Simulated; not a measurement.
**Quasiparticle gap of SnSe2/SnSe2 (1T multilayer)**

Wanted: the gap of SnSe2/SnSe2 (1T multilayer) with a many-body correction, and the time that it takes.

Method: HSE06, then G0W0 on it, plane waves, PAW, in the unnamed code.

## Step 1: The structure

The cell holds 6 atoms: 2 Sn and 4 Se. Cell: a = 3.839 Å, b = 3.839 Å, c = 41.500 Å, α = 90.0°, β = 90.0°, γ = 120.0°. It derives from Se2Sn1. Regions: layer 1 (SnSe2), 3 atoms (1 Sn and 2 Se); layer 2 (SnSe2), 3 atoms (1 Sn and 2 Se). Vacuum lies along c.

Coordinates:

```cif
data_structure
_symmetry_space_group_name_H-M 'P 1'
_symmetry_Int_Tables_number 1
_cell_length_a 3.8393
_cell_length_b 3.8393
_cell_length_c 41.5000
_cell_angle_alpha 90.000
_cell_angle_beta 90.000
_cell_angle_gamma 120.000
_cell_volume 529.77
loop_
_atom_site_label
_atom_site_type_symbol
_atom_site_fract_x
_atom_site_fract_y
_atom_site_fract_z
_atom_site_occupancy
Sn1 Sn 0.00000 0.00000 0.42807 1
Se2 Se 0.33333 0.66667 0.46648 1
Se3 Se 0.66667 0.33333 0.38968 1
Sn4 Sn 0.00000 0.00000 0.57193 1
Se5 Se 0.33333 0.66667 0.61032 1
Se6 Se 0.66667 0.33333 0.53352 1
```

The structure was relaxed with PBE-D3(BJ). The runs that relaxed it are not among those shown. The Coulomb interaction is cut off across the vacuum.

The logs state that the PAW files were generated under PBE.

## Step 2: The starting point: HSE06

HSE06 mixes in a quarter of exact exchange at short range.

This step: DFT, HSE06, plane waves, PAW; PAW set soft_1.

File input.yaml:

```yaml
crystal:
  lattice:
    - [3.8393244952, 0.0, 0.0]
    - [-1.9196622476, 3.3249525462, 0.0]
    - [0.0, 0.0, 41.5]
  atoms:
    - { symbol: Sn, position: [0.0, 0.0, 0.4280748414] }
    - { symbol: Se, position: [0.3333333333, 0.6666666667, 0.4664791567] }
    - { symbol: Se, position: [0.6666666667, 0.3333333333, 0.3896829254] }
    - { symbol: Sn, position: [0.0, 0.0, 0.5719251586] }
    - { symbol: Se, position: [0.3333333333, 0.6666666667, 0.6103170746] }
    - { symbol: Se, position: [0.6666666667, 0.3333333333, 0.5335208433] }
  periodic: [true, true, false]
kpoints:
  mp_grid: { grid: [6, 6, 1] }
  band_path:
    path:
      - [0.0, 0.0, 0.0]
      - [0.5, 0.0, 0.0]
      - [0.3333333333, 0.3333333333, 0.0]
      - [0.15, 0.0, 0.0]
    npoints: 1
hamiltonian:
  xc: hse06
  pseudopotentials: { kind: paw, paw: { folder: soft_1 } }
scf:
  occupations: { method: fixed }
  n_extra_bands: 6
output:
  eigenvalues: true
  write_density: true
  write_potential: true
  elf: true
  volumetric_format: npy
```

Launch:

```console
$ dft run input.yaml --threads 3 --pin off --max-ram 92160MiB --backend cuda --events-out ev --progress --plain --runs-dir out --devices 1 --max-vram 13GiB
```

Numbers of over 12 decimals in the logs are rounded to 6 here.

What it wrote:

```text
scf.n_extra_bands = 6 over 46 filled bands (N_el = 92.0): the run solves 52 bands
GPUs: using 1 of 1 available (devices: 1).
Engine: dft, x86_64-unknown-linux-gnu
Pseudopotentials: kind: paw
Pseudopotential: Sn, paw, valence charge 14, recommended cutoff 420 eV (normal), soft_1/Sn.paw
Pseudopotential: Se, paw, valence charge 16, recommended cutoff 420 eV (normal), soft_1/Se.paw
Functional definition: HSE06
  parameter a = 0.25
  parameter omega = 0.11/bohr
  exchange = pbe_x - a*pbe_x_sr(omega) + a*exact_x_sr(omega)
  correlation = pbe_c
davidson cushion auto → on  (no smearing: the cushion is to keep the highest requested band from converging to the state above it; pin scf.eigensolver.cushion to override)
device memory: the entry about to start is reckoned to put 4.6 GiB on a device that reports 25.9 GiB free (of which the cap on the GPU budget leaves the run 13.0 GiB)
GPU FFT provider: cuFFT
GPU libraries: cuBLAS 13.8.2, cuFFT 12.4.0, cuSOLVER 12.3.4
Crystal: 6 atoms, lattice volume = 529.771 Å³
Basis set: ecut = 420 eV, 10339 PW (Γ)
Bands: 52, of which v1, the nominal top of the filled ones, is band 46 counted from 1 (45 counted from 0)
Symmetry: 12 space group operations
Space group: P-3m1 (ITA 164), of the structure as read, at distance tolerance 8.1e-5 Å
k-points: 7 of 36
Non-local potential: Sn, projectors of the file, l = 0: 2, l = 1: 2, l = 2: 2, l = 3: 1
Non-local potential: Se, projectors of the file, l = 0: 2, l = 1: 2, l = 2: 3, l = 3: 1
PAW form: soft (Blöchl's): semilocal exchange-correlation on the pseudo side does not see the compensation charge
PAW frozen core: Sn, regenerated for the run's functional, and the local potential with it (the file was generated under x = pbe(κ = 0.804, μ = 0.219515), c = pbe(β = 0.066725))
PAW frozen core: Se, regenerated for the run's functional, and the local potential with it (the file was generated under x = pbe(κ = 0.804, μ = 0.219515), c = pbe(β = 0.066725))
PAW one-centre angular grid: Sn, 590 points (default); XC on 64 Gauss nodes
PAW one-centre angular grid: Se, 590 points (default); XC on 64 Gauss nodes
Initial density: superposition of atomic densities (neutral atoms: chi_scale 0, normalization atom)
Initial wavefunctions: pseudopotential atomic-orbital guess
GPU buffer pool allocated for 209952 grid points (all kernels)
GPU transforms: local potential and band sums: pruned to the plane-wave sphere, on 25×25×288
Functional: x = pbe(κ = 0.804, μ = 0.219515), c = pbe(β = 0.066725), warm-up for x = pbe(κ = 0.804, μ = 0.219515) + 0.25 (exact − pbe) at short range (hse, ω = 0.207870 Å⁻¹), c = pbe(β = 0.066725); HSE06 as pw.x's `hse` composes it (authors' and Libxc's form: `xc: wpbeh`)
iter 1 solved again at ethr=2.42e-3 eV; its pass at ethr=1.00e-1 eV (dr2=2.23e0 eV) is discarded
SCF iter   1: F=—  HF=-33927.386180 eV  |F-HF|=—  |Δ(HF+E_count)|=         —  Δρ=1.60e-2  dr2=2.01e0  ethr=2.42e-3  ⟨swp⟩=5.9  Hψ=2023  notcnv=0
preconditioner: auto → none  [insulator: Δε(μ)=0.970 eV  Ē_g=14.687 eV  n_scr=92 (ndim 8)  ℏωp=11.6 eV  f_vac=0.695]
SCF iter   2: F=—  HF=-33926.990725 eV  |F-HF|=—  |Δ(HF+E_count)|=   3.95e-1  Δρ=7.62e-3  dr2=5.49e-1  ethr=2.19e-3  ⟨swp⟩=4.0  Hψ=968  notcnv=0
SCF iter   3: F=—  HF=-33926.901669 eV  |F-HF|=—  |Δ(HF+E_count)|=   8.91e-2  Δρ=4.17e-3  dr2=1.36e-1  ethr=5.97e-4  ⟨swp⟩=4.0  Hψ=937  notcnv=0
SCF iter   4: F=—  HF=-33926.906625 eV  |F-HF|=—  |Δ(HF+E_count)|=   4.96e-3  Δρ=2.47e-3  dr2=1.94e-1  ethr=1.48e-4  ⟨swp⟩=4.0  Hψ=881  notcnv=0
SCF iter   5: F=—  HF=-33926.891184 eV  |F-HF|=—  |Δ(HF+E_count)|=   1.54e-2  Δρ=1.35e-3  dr2=4.15e-2  ethr=1.48e-4  ⟨swp⟩=4.3  Hψ=873  notcnv=0
SCF iter   6: F=—  HF=-33926.888818 eV  |F-HF|=—  |Δ(HF+E_count)|=   2.37e-3  Δρ=6.34e-4  dr2=8.66e-3  ethr=4.51e-5  ⟨swp⟩=2.1  Hψ=806  notcnv=0
iter 7 solved again at ethr=4.59e-7 eV; its pass at ethr=9.41e-6 eV (dr2=4.22e-4 eV) is discarded
SCF iter   7: F=—  HF=-33926.888453 eV  |F-HF|=—  |Δ(HF+E_count)|=   3.65e-4  Δρ=1.80e-4  dr2=4.01e-4  ethr=4.59e-7  ⟨swp⟩=4.1  Hψ=1790  notcnv=0
SCF iter   8: F=-33926.888432 eV  HF=-33926.888438 eV  |F-HF|=6.24e-6  |Δ(HF+E_count)|=   1.47e-5  Δρ=5.18e-5  dr2=1.06e-5  ethr=4.36e-7  ⟨swp⟩=3.1  Hψ=834  notcnv=0
SCF 1 stopped early in 8 iterations: F = -33926.888432 eV  dr2 = 1.06e-5
  greatest PAW one-centre occupation: 1.000 electrons in one spin orbital (limit 2), on the Se atom at site 5 (counted from 0), in its partial waves of l = 2
device memory: the entry about to start is reckoned to put 5.5 GiB (of the 5.6 GiB reckoned in all, the device holds 0.1 GiB already) on a device that reports 25.8 GiB free (of which the cap on the GPU budget leaves the run 12.9 GiB)
GPU FFT provider: cuFFT
GPU libraries: cuBLAS 13.8.2, cuFFT 12.4.0, cuSOLVER 12.3.4
Initial density: handed on by an earlier stage of this run
Initial wavefunctions: those handed on with the density
GPU buffer pool allocated for 209952 grid points (all kernels)
GPU transforms: local potential and band sums: pruned to the plane-wave sphere, on 25×25×288
Functional: x = pbe(κ = 0.804, μ = 0.219515) + 0.25 (exact − pbe) at short range (hse, ω = 0.207870 Å⁻¹), c = pbe(β = 0.066725); HSE06 as pw.x's `hse` composes it (authors' and Libxc's form: `xc: wpbeh`)
Exchange kernel: α = 0.2500, screened, ω = 0.2079 Å⁻¹, Wigner–Seitz truncation, v(0) = 1046.6590 eV·Å³, q-mesh 6×6×1, nearest image of the exchange supercell L = 23.04 Å, pair-density grid 15×15×180, without the augmentation charges, whose exchange is taken in its separable form by FFT convolution over the k-point mesh (sized by the pseudopotential files, 24×24×288 at the most), smooth part of the exact exchange by density-matrix convolution in up to 9.34 GiB of GPU memory as planned if the GPU has room (build and FFT work areas not counted)
Frozen-core exchange: fock
[...]
preconditioner: auto → none  [insulator: Δε(μ)=1.276 eV  Ē_g=10.089 eV  n_scr=92 (ndim 8)  ℏωp=9.1 eV  f_vac=0.698]
SCF iter   2: F=—  HF=-33941.081853 eV  |F-HF|=—  |Δ(HF+E_count)|=   2.63e-2  Δρ=8.62e-4  dr2=9.25e-3  ethr=1.15e-7  ⟨swp⟩=7.0  Hψ=1688  notcnv=0
SCF iter   3: F=—  HF=-33941.080628 eV  |F-HF|=—  |Δ(HF+E_count)|=   1.22e-3  Δρ=2.23e-4  dr2=2.86e-3  ethr=1.15e-7  ⟨swp⟩=5.0  Hψ=1401  notcnv=0
SCF iter   4: F=—  HF=-33941.105523 eV  |F-HF|=—  |Δ(HF+E_count)|=   2.49e-2  Δρ=3.88e-4  dr2=6.43e-4  ethr=1.15e-7  ⟨swp⟩=6.4  Hψ=1629  notcnv=0
SCF iter   5: F=—  HF=-33941.105281 eV  |F-HF|=—  |Δ(HF+E_count)|=   2.42e-4  Δρ=2.97e-5  dr2=7.13e-5  ethr=1.15e-7  ⟨swp⟩=4.0  Hψ=1187  notcnv=0
SCF iter   6: F=-33941.105733 eV  HF=-33941.105747 eV  |F-HF|=1.34e-5  |Δ(HF+E_count)|=   4.65e-4  Δρ=6.22e-5  dr2=2.25e-5  ethr=1.05e-8  ⟨swp⟩=5.4  Hψ=1425  notcnv=0
SCF 2 stopped early in 6 iterations: F = -33941.105733 eV  dr2 = 2.25e-5
hybrid outer 1: dexx = +2.872e-2 eV, tail = 3.57e-4 eV
GPU FFT provider: cuFFT
GPU libraries: cuBLAS 13.8.2, cuFFT 12.4.0, cuSOLVER 12.3.4
GPU buffer pool allocated for 209952 grid points (all kernels)
GPU transforms: local potential and band sums: pruned to the plane-wave sphere, on 25×25×288
Exchange kernel: α = 0.2500, screened, ω = 0.2079 Å⁻¹, Wigner–Seitz truncation, v(0) = 1046.6590 eV·Å³, q-mesh 6×6×1, nearest image of the exchange supercell L = 23.04 Å, pair-density grid 15×15×180, without the augmentation charges, whose exchange is taken in its separable form by FFT convolution over the k-point mesh (sized by the pseudopotential files, 24×24×288 at the most), smooth part of the exact exchange by density-matrix convolution in up to 9.34 GiB of GPU memory as planned if the GPU has room (build and FFT work areas not counted)
Frozen-core exchange: fock
SCF iter   1: F=—  HF=-33941.105760 eV  |F-HF|=—  |Δ(HF+E_count)|=         —  Δρ=2.93e-5  dr2=4.35e-6  ethr=1.94e-6  ⟨swp⟩=3.0  Hψ=817  notcnv=0
preconditioner: auto → none  [insulator: Δε(μ)=1.293 eV  Ē_g=10.089 eV  n_scr=92 (ndim 8)  ℏωp=9.1 eV  f_vac=0.698]
SCF iter   2: F=—  HF=-33941.105771 eV  |F-HF|=—  |Δ(HF+E_count)|=   1.07e-5  Δρ=2.41e-5  dr2=4.17e-6  ethr=3.85e-9  ⟨swp⟩=5.3  Hψ=1514  notcnv=0  defer=1
iter 3 solved again at ethr=2.03e-10 eV; its pass at ethr=3.85e-9 eV (dr2=1.87e-7 eV) is discarded
SCF iter   3: F=—  HF=-33941.105770 eV  |F-HF|=—  |Δ(HF+E_count)|=   1.18e-6  Δρ=8.99e-6  dr2=2.29e-7  ethr=2.03e-10  ⟨swp⟩=3.0  Hψ=1730  notcnv=0
SCF iter   4: F=-33941.105770 eV  HF=-33941.105770 eV  |F-HF|=8.93e-9  |Δ(HF+E_count)|=   1.63e-9  Δρ=8.63e-7  dr2=4.92e-8  ethr=2.03e-10  ⟨swp⟩=3.0  Hψ=909  notcnv=0
SCF 3 converged in 4 iterations: F = -33941.105770 eV  dr2 = 4.92e-8
hybrid outer 2: dexx = +4.524e-6 eV, tail = 2.42e-7 eV, Δε = 3.49e-3 eV (about 1.79e-4 eV left of the loop's levels)
device memory: the entry about to start is reckoned to put 1.7 GiB on a device that reports 43.5 GiB free (of which the cap on the GPU budget leaves the run 13.0 GiB)
NSCF: frozen V_eff on 4 k-points
WARN: The output density's exchange-correlation potential varies sharply where the density is thin. Do not read a vacuum level from v_tot or v_xc, or from such a field of the output density. On a cell that repeats whose density bears no net charge and no dipole along the vacuum's axis use v_es (v_loc + v_h of the components); under efield.dipole_correction with no amplitude use v_es + v_field, which holds any externa [...]
hybrid SCF converged: 2 outer / 10 inner (+8 warm-up), last move |dexx| = 4.52e-6 eV, tail = 2.42e-7 eV
Stability not checked: this state was not tested for a lower state beside it, because the functional holds exact exchange (a hybrid, or Hartree-Fock), whose exchange loop this test does not read (fock_operator; see scf.lower_state_search)
Free energy (F): -33941.105770 eV
Frozen-core exchange: fock
Harris-Foulkes:  -33941.105770 eV  (|F-HF|=8.93e-9)
Internal energy: -33941.105770 eV  (E = F + TS)
E sigma→0 (E₀):  -33941.105770 eV
Fermi energy:    -6.477547 eV
--- Per-component energies (eV) ---
  E_band       = -3257.713526
  E_kinetic    = 774.544080
  E_local      = -407337.043070  (includes V_loc(G=0)·N_el)
  E_nonlocal   = -1138.162325
  E_hartree    = 203307.678828
  E_xc         = -475.659909
  E_vxc        = -417.886410  (∫ρ·V_xc dr)
  E_exx        = -345.742004  (= α·E_x^exact, valence–valence)
  E_paw        = -17039.001227  (= ΣΔE_a)
  E_vpaw       = -1063.064846  (= ΣTr[D̂ρ^β])
  E_aug_tail   = -0.000920  (compensation charges beyond the density's cutoff)
  E_ewald      = 188316.046908
  E_core_change = -3.766133  (= ΣΔE_core)
  E_smearing   = -0.000000  (= −TS)
  E_closure    = -0.000000  (closes the sum)
  Σ components = -33941.105770   (vs F -33941.105770, Δ=0.00e0)
--- Band table (eV; the first three rows and the last of 7) ---
  k-point 0: bands = [... 42 lower, -6.7216, -6.7216, -6.5875, -6.5875, -4.5031, -3.5913, -2.6620, -2.5556, ... 2 higher]
  k-point 1: bands = [... 42 lower, -7.7446, -6.7805, -6.6983, -6.4775, -3.7502, -3.4139, -1.9222, -1.5327, ... 2 higher]
  k-point 2: bands = [... 42 lower, -7.6375, -7.0419, -6.9731, -6.6545, -4.7461, -4.3298, -1.6125, -1.3796, ... 2 higher]
  k-point 6: bands = [... 42 lower, -7.9448, -7.9448, -7.0712, -7.0712, -4.4572, -3.6191, -0.7908, -0.7908, ... 2 higher]
  the weakly bound empty levels are not read free of the cell's end (exact_exchange)
```

Wall time 47 s (1 × NVIDIA H100 80GB HBM3 (shared by 6 runs) with 3 threads of AMD EPYC 7R13 (Zen 3), shared host); peak memory 1.7 GiB; 72 s of CPU time.

The column dr2 measures how far the density is from self-consistency, as an energy; F and HF (Harris–Foulkes) agree once it is small.

Numbers from this step:

```
gap                             : 1.290 eV
valence top at                  : k = (0.150, 0.000, 0.000)
conduction bottom at            : M
least direct gap                : 1.590 eV
cell height                     : 41.5 Å
thickness between outer atoms   : 9.156 Å
ionisation potential (top face) : 6.474 eV
electron affinity (top face)    : 5.184 eV
exact-exchange fraction         : 0.25
```

Over mesh and listed points the gap is 1.290 eV, from k = (0.150, 0.000, 0.000) to k = (0.500, 0.000, 0.000). The least direct gap found is 1.590 eV, at k = (0.500, 0.000, 0.000). On the 6×6×1 mesh alone the same run gives 1.293 eV, so that mesh misses an edge of HSE06: 1.293 − 1.290 = +0.003 eV. The program's warnings for this run: xc potential rough in thin density.

Electrostatic potential energy in the ca plane at fractional y = 0.000, with atoms of Sn within 0.2 Å of it. With pseudopotentials it is smooth inside the atoms' cores, unlike the true potential.

Ten even steps from '0' (-33 eV) to '9' (0 eV), each cell a mean:
```
99999999999999999999861396048999999987218812
99999999999999999999874000268999999998500015
99999999999999999999887545688899999988764467
99999999999999999998888888888889999888888888
99999999999999999987778888887789998877888888
99999999999999999988788888887789999877888888
99999999999999999998888777788899999888877778
99999999999999999999886211478999999998731137
99999999999999999999872042058999999997303303
99999999999999999999860599037999999987139921
```
Columns run along c (16.0 Å, from fractional 0.22 to 0.60 of the cell; values clipped at the 3rd and 97th percentile), rows up along a (3.8 Å). Atoms in or near the plane, at fractional coordinates: Sn at (0.43, 0.00), Sn at (0.57, 0.00).

ELF in the ca plane at fractional y = 0.000, with atoms of Sn within 0.2 Å of it. It is the smooth field of the valence electrons, not physical close to the nuclei.

Ten even steps from '0' (0.00) to '9' (0.73), each cell a mean:
```
00000000000000000000222100232100000012310013
00000000000000000012343222334310001234332233
00000000000000002356775333467652013577533335
00000000000000024789987423589984116899753357
00000000000000136899997312589995127999742248
00000000000000135899997422589995126999742248
00000000000000013578886433578873014788743347
00000000000000001234554333345431002355433334
00000000000000000001233101233100000123320023
00000000000000000000122000132100000012310013
```
Columns run along c (16.0 Å, from fractional 0.22 to 0.60 of the cell), rows up along a (3.8 Å). Atoms in or near the plane, at fractional coordinates: Sn at (0.43, 0.00), Sn at (0.57, 0.00).

(Part 1 of 2 ends here.)

[Paths, hosts, dates, memory and timing lines, banners, echoed tables and standing remarks are left out of the program output.]

[Logs are printed without paths, hosts, clocks, repeated set-up lines and the standing remarks that a program may print on its own settings, such as how far it seeks lower states.]

[Runs of the session that timed out or met a known fault of the program may be left out.]

[Cells called generated may have been cut or substituted from an entry of the Crystallography Open Database or the Materials Project.]

[Hosts, paths, dates, database ids (printed as entryN), source tags and the programs' standing remarks are cut or masked in the printed files.]
